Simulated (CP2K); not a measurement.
# Core excitations of ethynylcyclopropane, part 2 of 2

Wanted: line positions and strengths at the C K edge of ethynylcyclopropane.

CP2K 2026.2; core excitations of ethynylcyclopropane by linear-response TDDFT with core-valence separation.

So far. Step 2 (Geometry): The optimisation converged. Bond lengths (Å): C1–C2 1.214, C2–C3 1.436, C3–C4 1.526, C3–C5 1.526, C4–C5 1.503, C–H 1.069 to 1.091.

### Step 4. GW2X correction, C K edge

Level of this step: core excitations by linear-response TDDFT with core-valence separation, all-electron GAPW, PBEh(45%), GW2X correction of the core level (CP2K).

Changed: GW2X switched on. The orbitals of the earlier run with this functional and basis are copied in, so most of the SCF is skipped.

The input, run.inp:

```
&GLOBAL
  PROJECT mol
  RUN_TYPE ENERGY
  PRINT_LEVEL LOW
  PREFERRED_DIAG_LIBRARY SCALAPACK
&END GLOBAL
&FORCE_EVAL
  &DFT
    BASIS_SET_FILE_NAME EMSL_BASIS_SETS
    POTENTIAL_FILE_NAME POTENTIAL
    AUTO_BASIS RI_XAS MEDIUM
    CHARGE 0
    &MGRID
      CUTOFF 300
      REL_CUTOFF 50
      NGRIDS 5
    &END MGRID
    &QS
      METHOD GAPW
    &END QS
    &POISSON
      PERIODIC NONE
      PSOLVER WAVELET
    &END POISSON
    &SCF
      SCF_GUESS RESTART
      EPS_SCF 1.0E-07
      MAX_SCF 60
    &END SCF
    &XC
      &XC_FUNCTIONAL
        &HYB_GGA_XC_PBEH
          _BETA 0.45
        &END HYB_GGA_XC_PBEH
      &END XC_FUNCTIONAL
      &HF
        FRACTION 0.45
        &MEMORY
          MAX_MEMORY 4800
        &END MEMORY
      &END HF
    &END XC
    &XAS_TDP
      &DONOR_STATES
        DEFINE_EXCITED BY_INDEX
        ATOM_LIST 1 2 3 4
        STATE_TYPES 1s 1s 1s 1s
        N_SEARCH 5
        LOCALIZE
      &END DONOR_STATES
      TAMM_DANCOFF T
      N_EXCITED 30
      GRID C 150 200
      &KERNEL
        RI_REGION 3
        &XC_FUNCTIONAL
          &HYB_GGA_XC_PBEH
            _BETA 0.45
          &END HYB_GGA_XC_PBEH
        &END XC_FUNCTIONAL
        &EXACT_EXCHANGE
          FRACTION 0.45
        &END EXACT_EXCHANGE
      &END KERNEL
      &GW2X
      &END GW2X
    &END XAS_TDP
    &LOCALIZE
    &END LOCALIZE
  &END DFT
  &SUBSYS
    &CELL
      ABC 14 14 14
      PERIODIC NONE
    &END CELL
    &TOPOLOGY
      &CENTER_COORDINATES
      &END CENTER_COORDINATES
    &END TOPOLOGY
    &COORD
      C     2.513428   -0.148974    0.046307
      C     1.331774   -0.077089    0.315697
      C    -0.068888    0.010139    0.618684
      C    -1.084713   -0.691315   -0.279023
      C    -0.994318    0.808909   -0.295477
      H     3.553277   -0.214651   -0.193359
      H    -0.310662    0.037428    1.682182
      H    -0.685142   -1.237198   -1.130904
      H    -1.937838   -1.157202    0.211242
      H    -1.784067    1.385660    0.183096
      H    -0.532852    1.284294   -1.158446
    &END COORD
    &KIND C
      BASIS_SET aug-cc-pVDZ
      POTENTIAL ALL
    &END KIND
    &KIND H
      BASIS_SET aug-cc-pVDZ
      POTENTIAL ALL
    &END KIND
  &END SUBSYS
&END FORCE_EVAL
```

Command:

```bash
> OMP_NUM_THREADS=2 cp2k.psmp -i run.inp -o run.out
```

Numbers of over 12 decimals in the logs are rounded to 6 here.

Log:

```text
 [... SCF ...]
 Total energy:                                              -193.842149
 [...]
  # Start of calculations for donor state of type 1s for atom   2 of kind C
    The following localized MO(s) have been associated with the donor state(s)
    based on the overlap with the components of a minimal STO basis:
                                             Spin   MO index     overlap(sum)
                                                1          4          0.98501
    The next best overlap for spin 1 is 0.00000 for MO with index    1
    Mulliken population analysis retricted to the associated MO(s) yields:
                                                  Spin  MO index     charge
                                                     1         4      0.984
    - GW2X correction for donor MO with spin  1 and MO index    4:
                             iteration                convergence (eV)
                                     1                       11.169325
                                     2                        2.049545
                                     3                        0.028036
                                     4                        0.000005
      Final GW2X shift for this donor MO (eV):   5.871981
    Calculations done:
    First singlet XAS excitation energy (eV):                288.090149
    Ionization potentials for XPS (GW2X):                    291.971989
  # Start of calculations for donor state of type 1s for atom   3 of kind C
    The following localized MO(s) have been associated with the donor state(s)
    based on the overlap with the components of a minimal STO basis:
                                             Spin   MO index     overlap(sum)
                                                1          1          0.98617
    The next best overlap for spin 1 is 0.00000 for MO with index    1
    Mulliken population analysis retricted to the associated MO(s) yields:
                                                  Spin  MO index     charge
                                                     1         1      0.985
    - GW2X correction for donor MO with spin  1 and MO index    1:
                             iteration                convergence (eV)
[...]
Final GW2X shift for this donor MO (eV):   5.692463
    Calculations done:
    First singlet XAS excitation energy (eV):                290.286947
    Ionization potentials for XPS (GW2X):                    292.517322
  # Computing the RI 3-center Exchange integrals for batch    2(/   2) of 2 atoms of kind: C
  # Start of calculations for donor state of type 1s for atom   1 of kind C
    The following localized MO(s) have been associated with the donor state(s)
    based on the overlap with the components of a minimal STO basis:
                                             Spin   MO index     overlap(sum)
                                                1          5          0.98053
    The next best overlap for spin 1 is 0.00000 for MO with index    1
    Mulliken population analysis retricted to the associated MO(s) yields:
                                                  Spin  MO index     charge
                                                     1         5      0.979
    - GW2X correction for donor MO with spin  1 and MO index    5:
                             iteration                convergence (eV)
[...]
Final GW2X shift for this donor MO (eV):   6.103614
    Calculations done:
    First singlet XAS excitation energy (eV):                288.048319
    Ionization potentials for XPS (GW2X):                    291.831127
  # Start of calculations for donor state of type 1s for atom   4 of kind C
    The following localized MO(s) have been associated with the donor state(s)
    based on the overlap with the components of a minimal STO basis:
                                             Spin   MO index     overlap(sum)
                                                1          2          0.99148
    The next best overlap for spin 1 is 0.00000 for MO with index    1
    Mulliken population analysis retricted to the associated MO(s) yields:
                                                  Spin  MO index     charge
                                                     1         2      0.991
    - GW2X correction for donor MO with spin  1 and MO index    2:
                             iteration                convergence (eV)
[...]
3                        0.015861
                                     4                        0.000001
      Final GW2X shift for this donor MO (eV):   5.835404
    Calculations done:
    First singlet XAS excitation energy (eV):                290.061549
    Ionization potentials for XPS (GW2X):                    292.108464
  !===========================================================================!
  !     End of TDDFPT driven X-rays absorption spectroscopy calculations      !
  !===========================================================================!
 ENERGY| Total FORCE_EVAL ( QS ) energy [hartree]           -192.740957
```

Run time: 35 s. Hardware: 2 threads of Arm Neoverse V1, shared host; peak memory 2 GiB; 62 s of CPU time.

The closing ENERGY line (-192.741 Ha) differs from the SCF total energy (-193.842 Ha); it is printed after the GW2X step and isn't used here.

Against PBEh(45%) in aug-cc-pVDZ, the leading lines move by +6.11 eV (C1, to 288.05), +5.87 eV (C2, to 288.09), +5.70 eV (C3, to 290.29) and +5.83 eV (C4, to 290.19).

```tsv
atom	GW2X shift (eV)	core ionisation energy (eV)	leading line (eV)	term value (eV)
C1	6.10	291.83	288.05	3.78
C2	5.87	291.97	288.09	3.88
C3	5.69	292.52	290.29	2.23
C4	5.84	292.11	290.19	1.92
```

### Step 5. Another functional, C K edge

Changed: functional from PBEh(45%) to PBE0.

The input, run.inp:

```
&GLOBAL
  PROJECT mol
  RUN_TYPE ENERGY
  PRINT_LEVEL LOW
  PREFERRED_DIAG_LIBRARY SCALAPACK
&END GLOBAL
&FORCE_EVAL
  &DFT
    BASIS_SET_FILE_NAME EMSL_BASIS_SETS
    POTENTIAL_FILE_NAME POTENTIAL
    AUTO_BASIS RI_XAS MEDIUM
    CHARGE 0
    &MGRID
      CUTOFF 300
      REL_CUTOFF 50
      NGRIDS 5
    &END MGRID
    &QS
      METHOD GAPW
    &END QS
    &POISSON
      PERIODIC NONE
      PSOLVER WAVELET
    &END POISSON
    &SCF
      SCF_GUESS ATOMIC
      EPS_SCF 1.0E-07
      MAX_SCF 60
    &END SCF
    &XC
      &XC_FUNCTIONAL
        &HYB_GGA_XC_PBEH
        &END HYB_GGA_XC_PBEH
      &END XC_FUNCTIONAL
      &HF
        FRACTION 0.25
        &MEMORY
          MAX_MEMORY 4800
        &END MEMORY
      &END HF
    &END XC
    &XAS_TDP
      &DONOR_STATES
        DEFINE_EXCITED BY_INDEX
        ATOM_LIST 1 2 3 4
        STATE_TYPES 1s 1s 1s 1s
        N_SEARCH 5
        LOCALIZE
      &END DONOR_STATES
      TAMM_DANCOFF T
      N_EXCITED 30
      GRID C 150 200
      &KERNEL
        RI_REGION 3
        &XC_FUNCTIONAL
          &HYB_GGA_XC_PBEH
          &END HYB_GGA_XC_PBEH
        &END XC_FUNCTIONAL
        &EXACT_EXCHANGE
          FRACTION 0.25
        &END EXACT_EXCHANGE
      &END KERNEL
    &END XAS_TDP
    &LOCALIZE
    &END LOCALIZE
  &END DFT
  &SUBSYS
    &CELL
      ABC 14 14 14
      PERIODIC NONE
    &END CELL
    &TOPOLOGY
      &CENTER_COORDINATES
      &END CENTER_COORDINATES
    &END TOPOLOGY
    &COORD
      C     2.513428   -0.148974    0.046307
      C     1.331774   -0.077089    0.315697
      C    -0.068888    0.010139    0.618684
      C    -1.084713   -0.691315   -0.279023
      C    -0.994318    0.808909   -0.295477
      H     3.553277   -0.214651   -0.193359
      H    -0.310662    0.037428    1.682182
      H    -0.685142   -1.237198   -1.130904
      H    -1.937838   -1.157202    0.211242
      H    -1.784067    1.385660    0.183096
      H    -0.532852    1.284294   -1.158446
    &END COORD
    &KIND C
      BASIS_SET aug-cc-pVDZ
      POTENTIAL ALL
    &END KIND
    &KIND H
      BASIS_SET aug-cc-pVDZ
      POTENTIAL ALL
    &END KIND
  &END SUBSYS
&END FORCE_EVAL
```

Log:

```text
 [... SCF ...]
 Total energy:                                              -193.818711
 [...]
  # Start of calculations for donor state of type 1s for atom   2 of kind C
    The following localized MO(s) have been associated with the donor state(s)
    based on the overlap with the components of a minimal STO basis:
                                             Spin   MO index     overlap(sum)
                                                1          4          0.98195
[...]
Mulliken population analysis retricted to the associated MO(s) yields:
                                                  Spin  MO index     charge
                                                     1         2      0.990
    Calculations done:
    First singlet XAS excitation energy (eV):                277.680571
  !===========================================================================!
  !     End of TDDFPT driven X-rays absorption spectroscopy calculations      !
  !===========================================================================!
 ENERGY| Total FORCE_EVAL ( QS ) energy [hartree]           -193.818711
```

It took 90 s on 2 threads; peak memory 2 GiB; 2.6 min of CPU time.

Against PBEh(45%) in aug-cc-pVDZ, the leading lines move by -5.57 eV (C1, to 276.37), -5.54 eV (C2, to 276.68), -6.50 eV (C3, to 278.09) and -6.24 eV (C4, to 278.12); the strength of C1's goes from 0.0474 to 0.0344. The next line of C1 over the strength cut lies 0.21 eV higher, against 0.28.

### Step 6. Another basis, C K edge

Changed: basis from aug-cc-pVDZ to aug-pc-1.

The input, run.inp:

```
&GLOBAL
  PROJECT mol
  RUN_TYPE ENERGY
  PRINT_LEVEL LOW
  PREFERRED_DIAG_LIBRARY SCALAPACK
&END GLOBAL
&FORCE_EVAL
  &DFT
    BASIS_SET_FILE_NAME EMSL_BASIS_SETS
    POTENTIAL_FILE_NAME POTENTIAL
    AUTO_BASIS RI_XAS MEDIUM
    CHARGE 0
    &MGRID
      CUTOFF 300
      REL_CUTOFF 50
      NGRIDS 5
    &END MGRID
    &QS
      METHOD GAPW
    &END QS
    &POISSON
      PERIODIC NONE
      PSOLVER WAVELET
    &END POISSON
    &SCF
      SCF_GUESS ATOMIC
      EPS_SCF 1.0E-07
      MAX_SCF 60
    &END SCF
    &XC
      &XC_FUNCTIONAL
        &HYB_GGA_XC_PBEH
          _BETA 0.45
        &END HYB_GGA_XC_PBEH
      &END XC_FUNCTIONAL
      &HF
        FRACTION 0.45
        &MEMORY
          MAX_MEMORY 4800
        &END MEMORY
      &END HF
    &END XC
    &XAS_TDP
      &DONOR_STATES
        DEFINE_EXCITED BY_INDEX
        ATOM_LIST 1 2 3 4
        STATE_TYPES 1s 1s 1s 1s
        N_SEARCH 5
        LOCALIZE
      &END DONOR_STATES
      TAMM_DANCOFF T
      N_EXCITED 30
      GRID C 150 200
      &KERNEL
        RI_REGION 3
        &XC_FUNCTIONAL
          &HYB_GGA_XC_PBEH
            _BETA 0.45
          &END HYB_GGA_XC_PBEH
        &END XC_FUNCTIONAL
        &EXACT_EXCHANGE
          FRACTION 0.45
        &END EXACT_EXCHANGE
      &END KERNEL
    &END XAS_TDP
    &LOCALIZE
    &END LOCALIZE
  &END DFT
  &SUBSYS
    &CELL
      ABC 14 14 14
      PERIODIC NONE
    &END CELL
    &TOPOLOGY
      &CENTER_COORDINATES
      &END CENTER_COORDINATES
    &END TOPOLOGY
    &COORD
      C     2.513428   -0.148974    0.046307
      C     1.331774   -0.077089    0.315697
      C    -0.068888    0.010139    0.618684
      C    -1.084713   -0.691315   -0.279023
      C    -0.994318    0.808909   -0.295477
      H     3.553277   -0.214651   -0.193359
      H    -0.310662    0.037428    1.682182
      H    -0.685142   -1.237198   -1.130904
      H    -1.937838   -1.157202    0.211242
      H    -1.784067    1.385660    0.183096
      H    -0.532852    1.284294   -1.158446
    &END COORD
    &KIND C
      BASIS_SET aug-pc-1
      POTENTIAL ALL
    &END KIND
    &KIND H
      BASIS_SET aug-pc-1
      POTENTIAL ALL
    &END KIND
  &END SUBSYS
&END FORCE_EVAL
```

Log:

```text
 [... SCF ...]
 Total energy:                                              -193.788748
 [...]
  # Start of calculations for donor state of type 1s for atom   2 of kind C
    The following localized MO(s) have been associated with the donor state(s)
    based on the overlap with the components of a minimal STO basis:
                                             Spin   MO index     overlap(sum)
                                                1          4          0.98776
[...]
Mulliken population analysis retricted to the associated MO(s) yields:
                                                  Spin  MO index     charge
                                                     1         2      0.995
    Calculations done:
    First singlet XAS excitation energy (eV):                283.961318
  !===========================================================================!
  !     End of TDDFPT driven X-rays absorption spectroscopy calculations      !
  !===========================================================================!
 ENERGY| Total FORCE_EVAL ( QS ) energy [hartree]           -193.788748
```

Elapsed: 95 s, on 2 threads; peak memory 2 GiB.

Against PBEh(45%) in aug-cc-pVDZ, the leading lines move by -0.23 eV (C1, to 281.71), -0.27 eV (C2, to 281.95), -0.26 eV (C3, to 284.33) and -0.27 eV (C4, to 284.09).

```tsv
atom	energy (eV)	states	strength, one atom
C1 (bonded to C and H)	281.71	1	0.0492
	281.98	1	0.0462
	283.81	1	0.0041
	284.40	1	0.0055
C2 (bonded to 2 C)	281.95	1	0.0523
	282.07	1	0.0538
	285.39	1	0.0026
	286.89	1	0.0020
C3 (bonded to 3 C and H)	284.33	1	0.0107
	284.56	1	0.0147
	285.40	1	0.0049
	285.62	1	0.0021
C4 (bonded to 2 C and 2 H), 2 alike	283.96	1	0.0098
	284.09	1	0.0343
	284.42	1	0.0137
	285.04	1	0.0034
```

### Step 7. The C K edge level by level

```tsv
level	exact exchange (%)	C1 (eV)	C2 (eV)	C3 (eV)	C4 (eV)
PBE0	25	276.37	276.68	278.09	278.12*
PBEh(45%)	45	281.94	282.22	284.59	284.36*
PBEh(45%) + GW2X	45	288.05	288.09	290.29	290.19*
```

Leading lines; a star marks one with a weaker line over the strength cut below it.

### Step 8. What came out

```yaml
c_1s_ionisation_energy_pbeh_45_gw2x: C1 291.83, C2 291.97, C3 292.52 and C4 292.11 eV
c_k_edge_leading_lines_pbeh_45_gw2x: C1 288.05 eV, C2 288.09 eV, C3 290.29 eV and C4 290.19 eV
```

At the C K edge the leading line of C1 moves from 276.4 eV (PBE0) to 281.9 eV (PBEh(45%)); with GW2X it lies at 288.1 eV (PBEh(45%)). At PBEh(45%) + GW2X the leading lines run from C1 (bonded to C and H) to C3 (bonded to 3 C and H) over 2.24 eV. Lines are vertical, at one geometry, with no vibrational structure. GW2X ionisation energies and lines can be off by 1 to 2 eV either way, and a good line position may hide errors that cancel. These values hold no scalar relativity, about 0.1 eV for C 1s. Rydberg lines, and the discretised continuum above threshold, depend on the basis and the box.

[Banner, clock and machine lines of the logs are left out without a mark of their own.]

[Logs are printed without paths, hosts, clocks, repeated set-up lines and the standing remarks that a program may print on its own settings, such as how far it seeks lower states.]

[Hosts, paths, dates, database ids (printed as entryN), source tags and the programs' standing remarks are cut or masked in the printed files.]
